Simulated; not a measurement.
# Sr on Ir(111): change of the work function, part 3 of 6

How does Sr on the fcc site change the work function of Ir(111) as the layer fills?

Plane-wave DFT, PBE, built-in PAW (the session's first sound run).

So far, work function, upper face (eV): step 2 (the clean slab) 5.50; step 3 (37 atoms, coverage 0.111 ML, cell 3x3) 2.03.

**4. The covered slab, k-mesh 7×7×1, coverage 0.25 ML**

System of this step: Sr/Ir(111). The cell holds 17 atoms: 16 Ir and 1 Sr. Its edges and angles: a = 5.431 Å, b = 5.431 Å, c = 27.797 Å, α = 90.0°, β = 90.0°, γ = 60.0°. Vacuum lies along c.

Another coverage, to see how the dipoles act on each other as their distance changes.

Input file input.yaml:

```yaml
crystal:
  lattice:
    - [5.4305800796, 0.0, 0.0]
    - [2.7152900398, 4.7030203062, 0.0]
    - [0.0, 0.0, 27.7973937959]
  atoms:
    - { symbol: Ir, position: [0.0, 0.0, 0.3237713602] }
    - { symbol: Ir, position: [0.1666666667, 0.1666666667, 0.4035279392] }
    - { symbol: Ir, position: [0.3333333333, 0.3333333333, 0.4831960431] }
    - { symbol: Ir, position: [0.0, 0.0, 0.5625285188] }
    - { symbol: Ir, position: [0.0, 0.5, 0.3237713602] }
    - { symbol: Ir, position: [0.1666666667, 0.6666666667, 0.4035279392] }
    - { symbol: Ir, position: [0.3333333333, 0.8333333333, 0.4831960431] }
    - { symbol: Ir, position: [0.0, 0.5, 0.5625285188] }
    - { symbol: Ir, position: [0.5, 0.0, 0.3237713602] }
    - { symbol: Ir, position: [0.6666666667, 0.1666666667, 0.4035279392] }
    - { symbol: Ir, position: [0.8333333333, 0.3333333333, 0.4831960431] }
    - { symbol: Ir, position: [0.5, 0.0, 0.5625285188] }
    - { symbol: Ir, position: [0.5, 0.5, 0.3237713602] }
    - { symbol: Ir, position: [0.6666666667, 0.6666666667, 0.4035279392] }
    - { symbol: Ir, position: [0.8333333333, 0.8333333333, 0.4831960431] }
    - { symbol: Ir, position: [0.5, 0.5, 0.5625285188] }
    - { symbol: Sr, position: [0.1666666667, 0.1666666667, 0.6762286398] }
kpoints:
  mp_grid: { grid: [7, 7, 1] }
hamiltonian:
  xc: pbe
scf:
  occupations: { method: fermi_dirac, width: 0.1 }
  convergence: { dr2_threshold: 1.0e-08 }
efield:
  axis: 3
  dipole_correction: true
  ramp_position: 0.97
  ramp_width: 0.06
relax:
  f_tol: 0.02
  max_steps: 60
  constraints: [{ sites: [0, 1, 4, 5, 8, 9, 12, 13] }]
output:
  bader: true
  dos: { projected: true, e_range: [-8, 4] }
  write_potential: true
  write_density: true
  volumetric_format: npy
  elf: true
```

On the command line:

```sh
dft run input.yaml --threads 4 --pin off --max-ram 12288MiB --backend cpu --events-out ev --progress --plain --runs-dir out
```

Numbers of over 12 decimals in the logs are rounded to 6 here.

Log:

```text
[...]
Crystal: 17 atoms, lattice volume = 709.949 Å³
Basis set: ecut = 420 eV, 13791 PW (Γ), exchange–correlation on 80×80×384 points (8 copies of the dense FFT grid, shifted against one another)
Bands: 170, of which v1, the nominal top of the filled ones, is band 141 counted from 1 (140 counted from 0)
Symmetry: 6 space group operations
[...]
k-points: 8 of 49 (time reversal used)
[...]
SCF iter   1: F=—  HF=-194503.666549 eV  |F-HF|=—  |Δ(HF+E_count)|=         —  Δρ=1.02e-2  dr2=1.53e1  ethr=1.77e-3  p=0.436 e·Å  D=1.11e-1 V/Å  ΔV_dip=-3.09 eV  dr2_dipole=6.78e0  V_vac-E_F(+/−)=2.16/5.25 eV  ⟨swp⟩=9.8  Hψ=6544  notcnv=0  defer=6
[...]
SCF iter  12: F=-194503.412060 eV  HF=-194503.412060 eV  |F-HF|=1.05e-9  |Δ(HF+E_count)|=   2.66e-8  Δρ=4.13e-7  dr2=4.34e-9  ethr=3.55e-12  p=0.362 e·Å  D=9.23e-2 V/Å  ΔV_dip=-2.56 eV  dr2_dipole=1.45e-9  V_vac-E_F(+/−)=2.95/5.51 eV  ⟨swp⟩=17.2  Hψ=10790  notcnv=0
SCF 1 converged in 12 iterations: F = -194503.412060 eV  dr2 = 4.34e-9
[...]
relax step   1: F+E_penalty+E_count = -194503.41206020 eV  Δ(F+E_penalty+E_count) = +0.000e0 eV  max|allowed force component| = 1.462e0 eV/Å  Δτ_max = 0.0000 Å  (12 SCF iters, accepted)
[...]
SCF iter  12: F=-194503.737059 eV  HF=-194503.737059 eV  |F-HF|=3.20e-10  |Δ(HF+E_count)|=   1.57e-9  Δρ=3.99e-7  dr2=4.79e-9  ethr=1.00e-12  p=0.381 e·Å  D=9.72e-2 V/Å  ΔV_dip=-2.70 eV  dr2_dipole=5.60e-12  V_vac-E_F(+/−)=2.81/5.51 eV  ⟨swp⟩=16.2  Hψ=10325  notcnv=0
SCF 2 converged in 12 iterations: F = -194503.737059 eV  dr2 = 4.79e-9
[...]
relax step   2: F+E_penalty+E_count = -194503.73705899 eV  Δ(F+E_penalty+E_count) = -3.250e-1 eV  max|allowed force component| = 1.332e0 eV/Å  Δτ_max = 0.1933 Å  (12 SCF iters, accepted)
[...]
SCF iter  11: F=-194503.970008 eV  HF=-194503.970008 eV  |F-HF|=9.52e-9  |Δ(HF+E_count)|=   2.38e-8  Δρ=4.96e-7  dr2=3.18e-9  ethr=1.00e-12  p=0.410 e·Å  D=1.05e-1 V/Å  ΔV_dip=-2.91 eV  dr2_dipole=1.02e-11  V_vac-E_F(+/−)=2.61/5.51 eV  ⟨swp⟩=17.1  Hψ=10691  notcnv=0
SCF 3 converged in 11 iterations: F = -194503.970008 eV  dr2 = 3.18e-9
[...]
relax step   3: F+E_penalty+E_count = -194503.97000835 eV  Δ(F+E_penalty+E_count) = -2.329e-1 eV  max|allowed force component| = 8.696e-1 eV/Å  Δτ_max = 0.1946 Å  (11 SCF iters, accepted)
[...]
relax step   4: F+E_penalty+E_count = -194504.07123142 eV  Δ(F+E_penalty+E_count) = -1.012e-1 eV  max|allowed force component| = 1.344e-1 eV/Å  Δτ_max = 0.1987 Å  (13 SCF iters, accepted)
[...]
relax step   5: F+E_penalty+E_count = -194504.07846785 eV  Δ(F+E_penalty+E_count) = -7.236e-3 eV  max|allowed force component| = 4.825e-2 eV/Å  Δτ_max = 0.0364 Å  (10 SCF iters, accepted)
SCF iter   1: F=—  HF=-194504.077250 eV  |F-HF|=—  |Δ(HF+E_count)|=         —  Δρ=1.37e-4  dr2=1.17e-3  ethr=1.95e-6  p=0.453 e·Å  D=1.16e-1 V/Å  ΔV_dip=-3.21 eV  dr2_dipole=5.87e-4  V_vac-E_F(+/−)=2.30/5.51 eV  ⟨swp⟩=2.1  Hψ=2261  notcnv=0
[...]
SCF iter   8: F=-194504.078664 eV  HF=-194504.078664 eV  |F-HF|=3.49e-10  |Δ(HF+E_count)|=   7.80e-9  Δρ=2.21e-7  dr2=1.82e-9  ethr=3.55e-12  p=0.453 e·Å  D=1.15e-1 V/Å  ΔV_dip=-3.21 eV  dr2_dipole=1.11e-11  V_vac-E_F(+/−)=2.30/5.51 eV  ⟨swp⟩=14.5  Hψ=9839  notcnv=0
SCF 6 converged in 8 iterations: F = -194504.078664 eV  dr2 = 1.82e-9
relax step   6: F+E_penalty+E_count = -194504.07866424 eV  Δ(F+E_penalty+E_count) = -1.964e-4 eV  max|allowed force component| = 1.502e-2 eV/Å  Δτ_max = 0.0035 Å  (8 SCF iters, accepted)
[...]
SCF converged after 8 iterations
Free energy (F): -194504.078664 eV
[...]
Internal energy: -194503.434545 eV  (E = F + TS)
E sigma→0 (E₀):  -194503.756605 eV
Entropy (-TS):   -0.644119 eV (-37.889 meV/atom)
Fermi energy:    6.247195 eV
Dipole field:    D = 0.115489 V/Å  (p = 0.453111 e·Å, saw-weighted, corrected)
Work function:   Φ+ = 2.2968 eV   Φ− = 5.5072 eV
[...]
--- Forces (eV/Å), atoms counted from 1 ---
  atom   1  Ir     0.02523430     0.01456903     0.14525440
  atom   2  Ir    -0.00000000    -0.00000000     0.00392496
  atom   3  Ir    -0.00101954    -0.00058863    -0.00052477
  atom   4  Ir    -0.00198405    -0.00114549     0.00494985
  atom   5  Ir    -0.00000000    -0.02913806     0.14525440
  atom   6  Ir     0.09205006    -0.05314513    -0.20751995
  atom   7  Ir     0.00000000     0.00117727    -0.00052477
  atom   8  Ir     0.00000000     0.00229099     0.00494985
  atom   9  Ir    -0.02523430     0.01456903     0.14525440
  atom  10  Ir    -0.00000000     0.10629025    -0.20751995
  atom  11  Ir     0.00101954    -0.00058863    -0.00052477
  atom  12  Ir     0.00198405    -0.00114549     0.00494985
  atom  13  Ir    -0.00000000    -0.00000000     0.18244312
  atom  14  Ir    -0.09205006    -0.05314513    -0.20751995
  atom  15  Ir     0.00000000     0.00000000    -0.01501644
  atom  16  Ir     0.00000000     0.00000000     0.00144878
  atom  17  Sr     0.00000000     0.00000000     0.00072199
  max |Σ_I F_I| component: 9.98e-7 eV/Å
--- Band table (eV; the first three rows and the last of 8) ---
  k-point 0: bands = [... 137 lower, 6.8372, 6.8372, 6.8833, 6.9853, 6.9853, 7.1669, 7.1669, 7.2546, ... 25 higher]
  k-point 1: bands = [... 137 lower, 6.5427, 6.6771, 6.6796, 6.7252, 6.7892, 6.9095, 6.9314, 6.9653, ... 25 higher]
  k-point 2: bands = [... 137 lower, 5.9458, 5.9479, 6.0521, 6.2764, 6.3181, 6.3961, 6.4312, 6.4470, ... 25 higher]
  k-point 7: bands = [... 137 lower, 5.7843, 5.9287, 5.9362, 5.9658, 5.9917, 6.2742, 6.2880, 6.4403, ... 25 higher]
--- Relaxed structure (6 steps of the walk, 6 accepted, 0 SCFs on fresh bases) ---
  F+E_penalty+E_count = -194504.07866424 eV   max|allowed force component| = 1.502e-2 eV/Å
  atoms:
    - { symbol: Ir, position: [-1.7959490104491818e-17, -1.795949010449182e-17, 0.323771] }
    - { symbol: Ir, position: [0.166667, 0.166667, 0.4035279392] }
    - { symbol: Ir, position: [0.333534, 0.333534, 0.484051] }
    - { symbol: Ir, position: [-0.00283474, -0.00283474, 0.563257] }
    - { symbol: Ir, position: [0.0, 0.500000, 0.323771] }
    - { symbol: Ir, position: [0.166667, 0.666667, 0.4035279392] }
    - { symbol: Ir, position: [0.333534, 0.832931, 0.484051] }
    - { symbol: Ir, position: [-0.00283474, 0.505669, 0.563257] }
    - { symbol: Ir, position: [0.500000, -1.795949010449182e-17, 0.323771] }
    - { symbol: Ir, position: [0.666667, 0.166667, 0.4035279392] }
    - { symbol: Ir, position: [0.832931, 0.333534, 0.484051] }
    - { symbol: Ir, position: [0.505669, -0.00283474, 0.563257] }
    - { symbol: Ir, position: [0.5, 0.500000, 0.323771] }
    - { symbol: Ir, position: [0.666667, 0.666667, 0.4035279392] }
    - { symbol: Ir, position: [0.833333, 0.833333, 0.481731] }
    - { symbol: Ir, position: [0.5, 0.500000, 0.565313] }
    - { symbol: Sr, position: [0.166667, 0.166667, 0.653944] }
--- Bader charges: 17 sites ---
  site symbol  charge [e]  shift [e]
     0     Ir     -0.0598     0.0000
     1     Ir      0.0630     0.0000
     2     Ir      0.0431     0.0000
     3     Ir     -0.3293     0.0000
     4     Ir     -0.0599     0.0000
     5     Ir      0.0645     0.0000
     6     Ir      0.0430     0.0000
     7     Ir     -0.3293     0.0000
     8     Ir     -0.0598     0.0000
     9     Ir      0.0645     0.0000
    10     Ir      0.0430     0.0000
    11     Ir     -0.3293     0.0000
    12     Ir     -0.0637     0.0000
    13     Ir      0.0645     0.0000
    14     Ir      0.0437     0.0000
    15     Ir     -0.2659     0.0000
    16     Sr      1.0676     0.0000
  estimated error of the sums over rays = 4.4e-4 e
```

Elapsed: 5 min, on 4 threads of Arm Neoverse V1, shared host; peak memory 2.9 GiB.

Step by step:

```
step  energy less that of the first step (eV)  largest force component (eV/Å)
   1                                   0.0000                          1.4624
   2                                  -0.3250                          1.3315
   3                                  -0.5579                          0.8696
   4                                  -0.6592                          0.1344
   5                                  -0.6664                          0.0482
   6                                  -0.6666                          0.0150
```

The run keeps the 6 symmetry operations that it works with, so distortions that break them were not tested.

The atoms that moved most (Å):

```
atom      dx      dy      dz  length
Sr17   0.000   0.000  -0.619   0.619
Ir16   0.000   0.000   0.077   0.077
Ir15   0.000   0.000  -0.041   0.041
 Ir4  -0.023  -0.013   0.020   0.033
Ir12   0.023  -0.013   0.020   0.033
 Ir8   0.000   0.027   0.020   0.033
 Ir3   0.002   0.001   0.024   0.024
Ir11  -0.002   0.001   0.024   0.024
```

The relaxed structure:

```cif
data_structure
_symmetry_space_group_name_H-M 'P 1'
_symmetry_Int_Tables_number 1
_cell_length_a 5.4306
_cell_length_b 5.4306
_cell_length_c 27.7974
_cell_angle_alpha 90.000
_cell_angle_beta 90.000
_cell_angle_gamma 60.000
_cell_volume 709.95
loop_
_atom_site_label
_atom_site_type_symbol
_atom_site_fract_x
_atom_site_fract_y
_atom_site_fract_z
_atom_site_occupancy
Ir1 Ir 0.00000 0.00000 0.32377 1
Ir2 Ir 0.16667 0.16667 0.40353 1
Ir3 Ir 0.33353 0.33353 0.48405 1
Ir4 Ir 0.99717 0.99717 0.56326 1
Ir5 Ir 0.00000 0.50000 0.32377 1
Ir6 Ir 0.16667 0.66667 0.40353 1
Ir7 Ir 0.33353 0.83293 0.48405 1
Ir8 Ir 0.99717 0.50567 0.56326 1
Ir9 Ir 0.50000 0.00000 0.32377 1
Ir10 Ir 0.66667 0.16667 0.40353 1
Ir11 Ir 0.83293 0.33353 0.48405 1
Ir12 Ir 0.50567 0.99717 0.56326 1
Ir13 Ir 0.50000 0.50000 0.32377 1
Ir14 Ir 0.66667 0.66667 0.40353 1
Ir15 Ir 0.83333 0.83333 0.48173 1
Ir16 Ir 0.50000 0.50000 0.56531 1
Sr17 Sr 0.16667 0.16667 0.65394 1
```

This step gave:

```
energy at zero smearing        : -194503.7566 eV
work function, upper face      : 2.297 eV
work function, lower face      : 5.507 eV
dipole along the normal        : 0.4531 e·Å
step between the vacuum levels : -3.210 eV
```

Running mean over 2.217 Å of the planar mean; the ramp of the sawtooth is left out. The electron's electrostatic potential energy less the Fermi level by z:

```
z (Å)  electron's electrostatic potential energy less the Fermi level (eV)
    4                                                                 5.51
    5                                                                 5.50
    6                                                                 5.43
    7                                                                 4.27
    8                                                                -5.48
    9                                                                -12.7
   10                                                                -13.3
   11                                                                -13.5
   12                                                                -13.5
   13                                                                -13.5
   14                                                                -13.3
   15                                                                -13.1
   16                                                                -12.1
   17                                                                -4.66
   18                                                                -2.88
   19                                                                -2.40
   20                                                                 1.06
   21                                                                 1.96
   22                                                                 2.21
   23                                                                 2.28
   24                                                                 2.29
```

The density of states has structure finer than the step of the table below, so its rows give means over 0.25 eV, whole bins alone (the curve runs from -8 to 1.98 eV). Peaks (eV: height): -3.970: 49.0, -3.580: 37.0, -3.340: 38.2, -2.950: 37.5, -2.080: 46.5, -2.020: 47.0, -1.950: 38.1.

The density of states by energy, zero at the Fermi level; means over each step:

```
energy (eV)  density of states (states/eV a cell)
      -7.75                                  2.93
      -7.50                                  9.65
      -7.25                                  14.1
      -7.00                                  9.76
      -6.75                                  15.6
      -6.50                                  19.5
      -6.25                                  19.0
      -6.00                                  19.1
      -5.75                                  11.8
      -5.50                                  12.9
      -5.25                                  18.8
      -5.00                                  14.6
      -4.75                                  17.8
      -4.50                                  13.4
      -4.25                                  16.3
      -4.00                                  24.8
      -3.75                                  22.7
      -3.50                                  29.1
      -3.25                                  27.0
      -3.00                                  31.8
      -2.75                                  21.2
      -2.50                                  15.6
      -2.25                                  12.8
      -2.00                                  31.1
      -1.75                                  13.8
      -1.50                                  12.6
      -1.25                                  22.2
      -1.00                                  22.5
      -0.75                                  21.3
      -0.50                                  17.9
      -0.25                                  14.8
       0.00                                  20.7
       0.25                                  19.0
       0.50                                  23.1
       0.75                                  26.4
       1.00                                  16.8
       1.25                                  13.9
       1.50                                  10.7
       1.75                                  5.93
```

Projected DOS per atom over height of the atomic layer and energy from the Fermi level. Layers: Ir4 Ir4 Ir4 Ir4 Sr from below.

Values in states/eV, 22 rows by 5 columns, each cell a mean:
```
0.33 0.25 0.28 0.37 0.13
0.64 0.64 0.67 0.62 0.32
1.19 1.51 1.47 1.00 0.35
1.35 1.26 1.21 1.16 0.71
1.27 1.07 0.95 1.10 0.52
1.26 0.87 0.87 1.45 0.24
1.70 1.01 1.09 1.61 0.16
1.19 0.82 0.93 1.05 0.11
1.54 1.14 1.18 1.44 0.34
1.05 0.57 0.63 1.05 0.40
2.08 1.01 1.03 1.90 0.13
1.78 1.53 1.53 2.02 0.09
1.58 1.50 1.47 1.73 0.05
1.01 1.25 1.24 1.12 0.03
0.80 1.06 1.11 0.88 0.02
0.94 1.08 1.07 0.97 0.01
0.82 0.85 0.85 0.84 0.01
0.91 1.21 1.17 0.89 0.01
0.89 1.49 1.45 0.94 0.02
0.40 1.14 1.11 0.39 0.01
0.39 1.07 1.04 0.40 0.02
0.16 0.36 0.35 0.18 0.01
```
Columns: height of the atomic layer (Å) from 9 to 18.2 (not evenly spaced); rows upwards: energy from the Fermi level (eV) from -7.96 to 1.95.

Electrostatic potential energy in the ca plane at fractional y = 0.167, with atoms of Ir and Sr within 0.2 Å of it. With pseudopotentials it is smooth inside the atoms' cores, unlike the true potential.

Ten even steps from '0' (-59 eV) to '9' (10 eV), each cell a mean:
```
45799988999754688755789988889999999999999999
55799888999755689755799999999999999999999999
77898634689877899877899999999999999999999999
99996200279999999999999999999999999999999999
99985000169999999999999999999999999999999999
88997200379989999998999999999999999999999999
67898645789877899877899999999999999999999999
45799988999754688755789999999999999999999999
55799888999755689755799988889999999999999999
77898634689877899887899863368999999999999999
99996200279999999999999720016899999999999999
99985000169999999999999600006899999999999999
88997200379999999999999720027899999999999999
67898645789877899877899875468999999999999999
```
Columns run along c (16.0 Å, from fractional 0.32 to 0.90 of the cell; values clipped at the 3rd and 97th percentile), rows up along a (5.4 Å). Atoms in or near the plane, at fractional coordinates: Ir at (0.40, 0.17), Ir at (0.40, 0.67), Sr at (0.65, 0.17).

Valence density in the ca plane at fractional y = 0.167, with atoms of Ir and Sr within 0.2 Å of it. It is the smooth field of the valence electrons, not physical close to the nuclei.

Ten steps, logarithmic in the rise over the least value, from '0' (0.0 e/Å³) to '9' (8.8 e/Å³), each cell a mean:
```
66533344333566544566532222221000000000000000
66433344333566543566532110000000000000000000
54434577543455433445432100000000000000000000
33335899853333322333321100000000000000000000
33336999853333222233321100000000000000000000
33335899753333322333321100000000000000000000
55434566533455433455432100000000000000000000
66533344333566544566532111000000000000000000
66433344333566543466532223321000000000000000
54434577543455433344432346653100000000000000
33335899853333322333322467764200000000000000
33336999853333222233322576675200000000000000
33335899753333322333322467764200000000000000
55434566533455433455432245542100000000000000
```
Columns run along c (16.0 Å, from fractional 0.32 to 0.90 of the cell), rows up along a (5.4 Å). Atoms in or near the plane, at fractional coordinates: Ir at (0.40, 0.17), Ir at (0.40, 0.67), Sr at (0.65, 0.17).

ELF in the ca plane at fractional y = 0.167, with atoms of Ir and Sr within 0.2 Å of it. It is the smooth field of the valence electrons, not physical close to the nuclei.

Values, 8 rows by 16 columns, each cell a mean:
```
0.41 0.27 0.31 0.28 0.42 0.33 0.36 0.37 0.22 0.22 0.10 0.16 0.25 0.11 0.02 0.00
0.30 0.31 0.51 0.32 0.31 0.27 0.28 0.31 0.27 0.08 0.08 0.22 0.20 0.08 0.02 0.00
0.31 0.37 0.58 0.38 0.30 0.21 0.26 0.35 0.26 0.14 0.15 0.23 0.18 0.07 0.02 0.00
0.30 0.32 0.53 0.33 0.30 0.26 0.28 0.31 0.27 0.08 0.09 0.22 0.20 0.08 0.02 0.00
0.41 0.27 0.31 0.28 0.42 0.33 0.36 0.37 0.22 0.20 0.09 0.16 0.25 0.11 0.02 0.00
0.30 0.31 0.51 0.33 0.31 0.27 0.27 0.31 0.34 0.79 0.45 0.11 0.27 0.13 0.03 0.00
0.31 0.37 0.58 0.38 0.30 0.21 0.26 0.34 0.48 0.41 0.63 0.10 0.27 0.15 0.03 0.00
0.30 0.32 0.53 0.33 0.30 0.26 0.28 0.32 0.35 0.79 0.48 0.11 0.27 0.14 0.03 0.00
```
Columns run along c (16.0 Å, from fractional 0.32 to 0.90 of the cell), rows up along a (5.4 Å). Atoms in or near the plane, at fractional coordinates: Ir at (0.40, 0.17), Ir at (0.40, 0.67), Sr at (0.65, 0.17).

The relaxation took 6 steps and lowered the energy by 0.67 eV; the largest force on the free atoms ends at 0.015 eV/Å.

By hand: a sheet of dipoles makes a step −p/(ε₀A) in the electron's potential. With e/ε₀ = 180.95 V·Å, p = 0.4531 e·Å and A = 25.54 Å², that is −180.95 × (0.4531) / 25.54 = -3.210 eV, and the two vacuum levels of the run differ by -3.210 eV.

The covered face has 2.30 eV, -3.20 eV against the clean one; the bare back face has moved by +0.01 eV, a measure of how thin the slab is.

**5. Work function against coverage**

This step: plane-wave DFT, PBE, built-in PAW; work function against coverage.

The runs are now put side by side.

Numbers from this step:

```
work function of the clean face     : 5.495 eV
largest change of the work function : -3.461 eV
```

Work function of the covered face against coverage:

```
coverage (adsorbates/nm²)  work function of the covered face (eV)
                     0.00                                    5.50
                     1.74                                    2.03
                     3.92                                    2.30
```

The dipole per adsorbate comes from the change of the cell's dipole. Coverage, by row:

```
coverage (1/nm²)  coverage (ML)  work function (eV)  change (eV)  dipole per adsorbate, positive end outwards (debye)  mean height of the added atoms over the highest substrate atom (Å)
            1.74         0.1111               2.034       -3.461                                                5.281                                                               2.485
           3.915           0.25               2.297       -3.198                                                2.172                                                               2.464
```

(Part 3 of 6 ends here.)

[Logs are printed without paths, hosts, clocks, repeated set-up lines and the standing remarks that a program may print on its own settings, such as how far it seeks lower states.]

[Hosts, paths, dates, database ids (printed as entryN), source tags and the programs' standing remarks are cut or masked in the printed files.]

[Maps of the electrostatic potential energy from the program leave out the sawtooth potential of an applied field or a dipole correction, so their vacuum need not be flat; planar profiles and work functions include it.]

[The density of states shown here was stored with 400 of the rows of the run's finer table, so its peaks can read low, often by over a quarter, or be missed, and its means over a window can be off by a tenth or more.]
